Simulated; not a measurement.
**Pb/HfS2/Pb: the effect of an inserted layer**

Aim: how does a layer inserted at one face change the conductance of Pb/HfS2/Pb? Both electrodes are Pb fcc(111); the barrier is HfS2 1T layers (two layers in the relaxed core). In the first transport cell, after relaxation, the nearest pair of electrode and barrier is Pb–S at 3.61 Å, at a slant, too long for a bond, at the lower face and Pb–S at 3.61 Å, at a slant, too long for a bond, at the upper one. A gap without bonds adds to the barrier. Added layers are forced onto the same net, whatever their own spacing. All share a net of side 3.63 Å, which strains the lower electrode by +2.1 % and the barrier by +0.0 %, against typed lattice constants near PBE's. The first steps treat the bulk electrodes alone.

Program: an electronic-structure code. Level of theory: PBE+D3(BJ) DFT, plane waves, PAW files, in the first sound run; inputs show where later runs differ. Results are calculated unless marked as measured.

**1. Set-up**

The structure is trigonal, space group R-3m (No. 166). The conventional cell has a = 3.630 Å, b = 3.630 Å, c = 8.587 Å, α = 90.00°, β = 90.00°, γ = 120.00°. Pb has 12 Pb at 3.55 to 3.63 Å nearest.

**2. Layer spacing of the electrode**

The electrode is held to the junction's net and relaxed along the normal; its spacing is used for the ideal lead layers.

Contents of input.yaml:

```yaml
crystal:
  lattice:
    - [3.63, 0.0, 0.0]
    - [-1.815, 3.1436722157, 0.0]
    - [0.0, 0.0, 8.5866130191]
  atoms:
    - { symbol: Pb, position: [0.0, 0.0, 0.0] }
    - { symbol: Pb, position: [0.3333333333, 0.6666666667, 0.3333333333] }
    - { symbol: Pb, position: [0.6666666667, 0.3333333333, 0.6666666667] }
kpoints:
  mp_grid: { grid: [12, 12, 4] }
scf:
  occupations: { method: fermi_dirac, width: 0.1 }
  max_iter: 150
hamiltonian:
  xc: pbe
  dispersion: d3bj
relax:
  f_tol: 0.01
  max_steps: 40
  cell: { fix: [a, b, angles] }
```

Launch:

```console
> dft run input.yaml --threads 4 --pin off --max-ram 10240MiB --backend cpu --events-out ev --progress --plain --runs-dir out
```

Numbers of over 12 decimals in the logs are rounded to 6 here.

The program printed:

```text
Engine: dft, aarch64-unknown-linux-gnu
Pseudopotentials: kind: paw
Pseudopotential: Pb, paw, valence charge 14, recommended cutoff 420 eV (normal), Pb.paw
Functional definition: PBE
  parameter kappa = 0.804
  parameter beta = 0.066725
  exchange = pbe_x(kappa = kappa, mu = beta*pi^2/3)
  correlation = pbe_c(beta = beta)
Crystal: 3 atoms, lattice volume = 97.986 Å³
Basis set: ecut = 420 eV, 1925 PW (Γ), exchange–correlation on 50×50×120 points (8 copies of the dense FFT grid, shifted against one another)
Bands: 26, of which v1, the nominal top of the filled ones, is band 21 counted from 1 (20 counted from 0)
Symmetry: 36 space group operations
Space group: R-3m (ITA 166), of the structure as read, at distance tolerance 4.6e-5 Å
k-points: 69 of 576
Non-local potential: Pb, projectors of the file, l = 0: 2, l = 1: 2, l = 2: 2, l = 3: 2
PAW form: soft (Blöchl's): semilocal exchange-correlation on the pseudo side does not see the compensation charge
PAW one-centre angular grid: Pb, 590 points (default); XC on 64 Gauss nodes
Initial density: superposition of atomic densities (neutral atoms: chi_scale 0, normalization atom), corrected by the library's trained network
Initial wavefunctions: pseudopotential atomic-orbital guess
Functional: x = pbe(κ = 0.804, μ = 0.219515), c = pbe(β = 0.066725)
SCF iter   1: F=—  HF=-35720.417872 eV  |F-HF|=—  |Δ(HF+E_count)|=         —  Δρ=4.99e-4  dr2=1.93e-4  ethr=1.77e-3  ⟨swp⟩=6.4  Hψ=8288  notcnv=0
preconditioner: auto → Kerker (q_TF=auto, 2.369 Å⁻¹)  [metal: Δε(μ)=0.012 eV  Ē_g=16.118 eV  σ=0.100 eV  W_gap=0.03  n_scr=24 (ndim 8)  ℏωp=24.3 eV  f_vac=0.000  D(μ)=1.57/eV (n_scr^D=4)]
SCF iter   2: F=—  HF=-35720.415432 eV  |F-HF|=—  |Δ(HF+E_count)|=   2.44e-3  Δρ=4.32e-4  dr2=7.93e-5  ethr=4.60e-7  ⟨swp⟩=3.2  Hψ=4724  notcnv=0
SCF iter   3: F=—  HF=-35720.415500 eV  |F-HF|=—  |Δ(HF+E_count)|=   6.73e-5  Δρ=2.09e-4  dr2=2.03e-5  ethr=1.89e-7  ⟨swp⟩=2.0  Hψ=2006  notcnv=0
SCF iter   4: F=—  HF=-35720.415523 eV  |F-HF|=—  |Δ(HF+E_count)|=   2.30e-5  Δρ=3.61e-5  dr2=1.12e-6  ethr=4.83e-8  ⟨swp⟩=2.0  Hψ=2241  notcnv=0
SCF iter   5: F=—  HF=-35720.415523 eV  |F-HF|=—  |Δ(HF+E_count)|=   1.67e-7  Δρ=1.26e-5  dr2=1.78e-7  ethr=2.67e-9  ⟨swp⟩=2.6  Hψ=2946  notcnv=0
SCF iter   6: F=-35720.415523 eV  HF=-35720.415523 eV  |F-HF|=8.21e-9  |Δ(HF+E_count)|=   6.63e-8  Δρ=3.69e-6  dr2=1.34e-8  ethr=2.38e-10  ⟨swp⟩=4.0  Hψ=6342  notcnv=0
SCF 1 converged in 6 iterations: F = -35720.415523 eV  dr2 = 1.34e-8
  greatest PAW one-centre occupation: 0.978 electrons in one spin orbital (limit 2), on the Pb atom at site 2 (counted from 0), in its partial waves of l = 2
relax step   1: F+E_penalty+E_count = -35720.41552262 eV  Δ(F+E_penalty+E_count) = +0.000e0 eV  max|allowed force component| = 2.712e-26 eV/Å  Δτ_max = 0.0000 Å  P = -2.598 GPa  Ω = 97.986 Å³  fix = [a, b, alpha, beta, gamma]  reactions: a -2.754, b -2.754 GPa  (6 SCF iters, dr2 threshold 1.00e-7 eV, accepted)
Crystal: 3 atoms, lattice volume = 95.443 Å³
Basis set: ecut = 420 eV, 1851 PW (Γ), exchange–correlation on 50×50×120 points (8 copies of the dense FFT grid, shifted against one another)
Initial density: handed on by an earlier stage of this run
Initial wavefunctions: those handed on with the density
iter 1 solved again at ethr=4.81e-7 eV; its pass at ethr=3.10e-3 eV (dr2=2.02e-4 eV) is discarded
SCF iter   1: F=—  HF=-35720.438034 eV  |F-HF|=—  |Δ(HF+E_count)|=         —  Δρ=4.90e-4  dr2=3.24e-4  ethr=4.81e-7  ⟨swp⟩=3.0  Hψ=11956  notcnv=0
preconditioner: auto → Kerker (q_TF=auto, 2.379 Å⁻¹)  [metal: Δε(μ)=0.003 eV  Ē_g=16.180 eV  σ=0.100 eV  W_gap=0.01  n_scr=24 (ndim 8)  ℏωp=24.6 eV  f_vac=0.000  D(μ)=1.55/eV (n_scr^D=4)]
SCF iter   2: F=—  HF=-35720.437987 eV  |F-HF|=—  |Δ(HF+E_count)|=   4.75e-5  Δρ=3.16e-4  dr2=1.43e-4  ethr=4.81e-7  ⟨swp⟩=2.0  Hψ=3223  notcnv=0
SCF iter   3: F=—  HF=-35720.437962 eV  |F-HF|=—  |Δ(HF+E_count)|=   2.47e-5  Δρ=6.63e-5  dr2=6.78e-6  ethr=3.41e-7  ⟨swp⟩=2.8  Hψ=3288  notcnv=0
SCF iter   4: F=-35720.437962 eV  HF=-35720.437961 eV  |F-HF|=1.38e-7  |Δ(HF+E_count)|=   3.67e-7  Δρ=1.74e-5  dr2=2.59e-7  ethr=7.14e-10  ⟨swp⟩=3.4  Hψ=7115  notcnv=0
SCF 2 converged in 4 iterations: F = -35720.437962 eV  dr2 = 2.59e-7
relax step   2: F+E_penalty+E_count = -35720.43796162 eV  Δ(F+E_penalty+E_count) = -2.244e-2 eV  max|allowed force component| = 4.914e-26 eV/Å  Δτ_max = 0.0000 Å  P = -1.583 GPa  Ω = 95.443 Å³  energy of the carried Pulay correction = +3.500e-4 eV  fix = [a, b, alpha, beta, gamma]  reactions: a -2.162, b -2.162 GPa  (4 SCF iters, dr2 threshold 3.00e-7 eV, accepted)
Crystal: 3 atoms, lattice volume = 94.861 Å³
iter 1 solved again at ethr=6.47e-8 eV; its pass at ethr=3.10e-3 eV (dr2=2.72e-5 eV) is discarded
SCF iter   1: F=—  HF=-35720.438718 eV  |F-HF|=—  |Δ(HF+E_count)|=         —  Δρ=1.17e-4  dr2=1.87e-5  ethr=6.47e-8  ⟨swp⟩=3.5  Hψ=11426  notcnv=0
preconditioner: auto → Kerker (q_TF=auto, 2.382 Å⁻¹)  [metal: Δε(μ)=0.040 eV  Ē_g=16.202 eV  σ=0.100 eV  W_gap=0.10  n_scr=24 (ndim 8)  ℏωp=24.7 eV  f_vac=0.000  D(μ)=1.55/eV (n_scr^D=4)]
SCF iter   2: F=—  HF=-35720.438719 eV  |F-HF|=—  |Δ(HF+E_count)|=   1.83e-6  Δρ=7.65e-5  dr2=8.51e-6  ethr=4.45e-8  ⟨swp⟩=1.0  Hψ=1794  notcnv=0
SCF iter   3: F=—  HF=-35720.438718 eV  |F-HF|=—  |Δ(HF+E_count)|=   1.23e-6  Δρ=1.72e-5  dr2=4.53e-7  ethr=2.03e-8  ⟨swp⟩=2.7  Hψ=3274  notcnv=0
SCF iter   4: F=-35720.438718 eV  HF=-35720.438718 eV  |F-HF|=5.90e-9  |Δ(HF+E_count)|=   6.60e-9  Δρ=3.79e-6  dr2=1.34e-8  ethr=7.14e-10  ⟨swp⟩=4.1  Hψ=5382  notcnv=0
SCF 3 converged in 4 iterations: F = -35720.438718 eV  dr2 = 1.34e-8
relax step   3: F+E_penalty+E_count = -35720.43871820 eV  Δ(F+E_penalty+E_count) = -7.566e-4 eV  max|allowed force component| = 1.489e-26 eV/Å  Δτ_max = 0.0000 Å  P = -1.318 GPa  Ω = 94.861 Å³  energy of the carried Pulay correction = +4.323e-4 eV  fix = [a, b, alpha, beta, gamma]  reactions: a -2.006, b -2.006 GPa  (4 SCF iters, dr2 threshold 3.00e-7 eV, accepted)
[...]
relax step   4: F+E_penalty+E_count = -35720.43872064 eV  Δ(F+E_penalty+E_count) = -2.442e-6 eV  max|allowed force component| = 2.110e-27 eV/Å  Δτ_max = 0.0000 Å  P = -1.350 GPa  Ω = 94.930 Å³  energy of the carried Pulay correction = +4.224e-4 eV  fix = [a, b, alpha, beta, gamma]  reactions: a -2.025, b -2.025 GPa  (3 SCF iters, dr2 threshold 8.33e-9 eV, accepted)
Initial wavefunctions: pseudopotential atomic-orbital guess (no wavefunctions were taken with the density)
iter 1 solved again at ethr=1.07e-7 eV; its pass at ethr=3.10e-3 eV (dr2=4.51e-5 eV) is discarded
SCF iter   1: F=—  HF=-35720.438326 eV  |F-HF|=—  |Δ(HF+E_count)|=         —  Δρ=5.07e-5  dr2=4.37e-7  ethr=1.07e-7  ⟨swp⟩=3.2  Hψ=13637  notcnv=0
SCF iter   2: F=—  HF=-35720.438328 eV  |F-HF|=—  |Δ(HF+E_count)|=   2.05e-6  Δρ=2.64e-5  dr2=1.07e-7  ethr=1.04e-9  ⟨swp⟩=2.9  Hψ=3341  notcnv=0
SCF iter   3: F=—  HF=-35720.438328 eV  |F-HF|=—  |Δ(HF+E_count)|=   1.41e-7  Δρ=3.33e-6  dr2=3.03e-9  ethr=2.55e-10  ⟨swp⟩=2.2  Hψ=3209  notcnv=0
SCF iter   4: F=—  HF=-35720.438328 eV  |F-HF|=—  |Δ(HF+E_count)|=   1.99e-9  Δρ=2.29e-7  dr2=7.57e-11  ethr=7.21e-12  ⟨swp⟩=2.9  Hψ=3358  notcnv=0
SCF iter   5: F=-35720.438328 eV  HF=-35720.438328 eV  |F-HF|=1.46e-11  |Δ(HF+E_count)|=  1.46e-11  Δρ=1.04e-7  dr2=8.46e-12  ethr=1.00e-12  ⟨swp⟩=5.9  Hψ=8092  notcnv=0
SCF 5 converged in 5 iterations: F = -35720.438328 eV  dr2 = 8.46e-12
relax step   5: F+E_penalty+E_count = -35720.43832833 eV  Δ(F+E_penalty+E_count) = +3.923e-4 eV  max|allowed force component| = 1.367e-27 eV/Å  Δτ_max = 0.0000 Å  P = -1.353 GPa  Ω = 94.930 Å³  fix = [a, b, alpha, beta, gamma]  reactions: a -2.026, b -2.026 GPa  stress off target by 5.28e-3 GPa on what of the cell is left free  SCF on the basis re-selected at this cell (its energy is not comparable with the rows above)  (5 SCF iters)
basis re-selected at this cell: Δ(F+E_penalty+E_count) = +3.923e-4 eV, ΔP = -0.002 GPa vs the last step (what re-selecting the basis moved, of the pressure what is left beyond the Pulay correction that the steps carried, after the strain that the cell walked since its last selection, with what the two solves' SCF thresholds leave and, on support functions, any second-order correction that the steps lacked; it is no m [...]
SCF converged after 5 iterations
Free energy (F): -35720.438328 eV
Harris-Foulkes:  -35720.438328 eV  (|F-HF|=1.46e-11)
Internal energy: -35720.388772 eV  (E = F + TS)
E sigma→0 (E₀):  -35720.413550 eV
Entropy (-TS):   -0.049556 eV (-16.519 meV/atom)
Fermi energy:    10.313873 eV
--- Per-component energies (eV) ---
  E_band       = -134.944992
  E_kinetic    = 865.613838
  E_local      = -3134.319337  (includes V_loc(G=0)·N_el)
  E_nonlocal   = 1048.557661
  E_hartree    = 1242.866204
  E_xc         = -661.958303
  E_vxc        = -396.942289  (∫ρ·V_xc dr)
  E_paw        = -31216.294001  (= ΣΔE_a)
  E_vpaw       = -1003.587361  (= ΣTr[D̂ρ^β])
  E_aug_tail   = 0.000145  (compensation charges beyond the density's cutoff)
  E_ewald      = -3863.677110
  E_disp       = -1.177868  (pairwise vdW)
  E_smearing   = -0.049556  (= −TS)
  E_closure    = 0.000000  (closes the sum)
  Σ components = -35720.438328   (vs F -35720.438328, Δ=0.00e0)
--- Forces (eV/Å), atoms counted from 1 ---
  atom   1  Pb    -0.00000000     0.00000000     0.00000000
  atom   2  Pb     0.00000000     0.00000000     0.00000000
  atom   3  Pb     0.00000000     0.00000000     0.00000000
  max |Σ_I F_I| component: 2.07e-28 eV/Å
--- Stress (GPa, compression-positive) ---
       -2.026321       0.000000       0.000000
        0.000000      -2.026321       0.000000
        0.000000       0.000000      -0.005277
  P = ⅓ Tr σ = -1.3526 GPa (-13.526 kbar)
--- Relaxed structure (4 steps of the walk, 4 accepted, 1 SCFs on fresh bases) ---
  F+E_penalty+E_count = -35720.43832833 eV   max|allowed force component| = 1.367e-27 eV/Å   (the final SCF, on the basis selected at the relaxed cell)
  cell:  # Å, volume = 94.9302 Å³
    - [3.630000, 0, 0]
    - [-1.815000, 3.143672, 0]
    - [0, 0, 8.318800]
  atoms:
    - { symbol: Pb, position: [0, 0, 0] }
    - { symbol: Pb, position: [0.333333, 0.666667, 0.333333] }
    - { symbol: Pb, position: [0.666667, 0.333333, 0.666667] }
```

Elapsed: 18 s, on 4 threads of Arm Neoverse N1, shared host; peak memory 0.47 GiB.

Relaxation path:

| step | energy less that of the first step (eV) | largest force component (eV/Å) | pressure (GPa) | volume (Å³) |
| --- | --- | --- | --- | --- |
| 1 | 0.0000 | 0.0000 | -2.60 | 97.99 |
| 2 | -0.0224 | 0.0000 | -1.58 | 95.44 |
| 3 | -0.0232 | 0.0000 | -1.32 | 94.86 |
| 4 | -0.0232 | 0.0000 | -1.35 | 94.93 |
| 5* | -0.0228 | 0.0000 | -1.35 | 94.93 |

Relaxation steps marked * repeat the geometry before them on a plane-wave basis chosen anew for their cell, so energy and pressure can jump there.

Forces are held to the 36 operations that the run works with; a distortion that breaks them can't arise in this run.

```csv
"conventional cell, symmetrised",before,after,change
a (Å),3.630,3.630,-0.0 %
b (Å),3.630,3.630,-0.0 %
c (Å),8.587,8.319,-3.1 %
volume (Å³/atom),32.66,31.64,-3.1 %
```

The relaxed structure:

```xyz
3
Lattice="3.6300 0.0000 0.0000 -1.8150 3.1437 0.0000 0.0000 0.0000 8.3188" Properties=species:S:1:pos:R:3 pbc="T T T"
Pb    0.0000    0.0000    0.0000
Pb    0.0000    2.0958    2.7729
Pb    1.8150    1.0479    5.5459
```

Numbers from this step:

```yaml
free_energy: -35720.4383 eV
fermi_energy: 10.31 eV
pressure: -1.353 GPa
```

(Part 1 of 7 ends here.)

[Logs are printed without paths, hosts, clocks, repeated set-up lines and the standing remarks that a program may print on its own settings, such as how far it seeks lower states.]

[Hosts, paths, dates, database ids (printed as entryN), source tags and the programs' standing remarks are cut or masked in the printed files.]
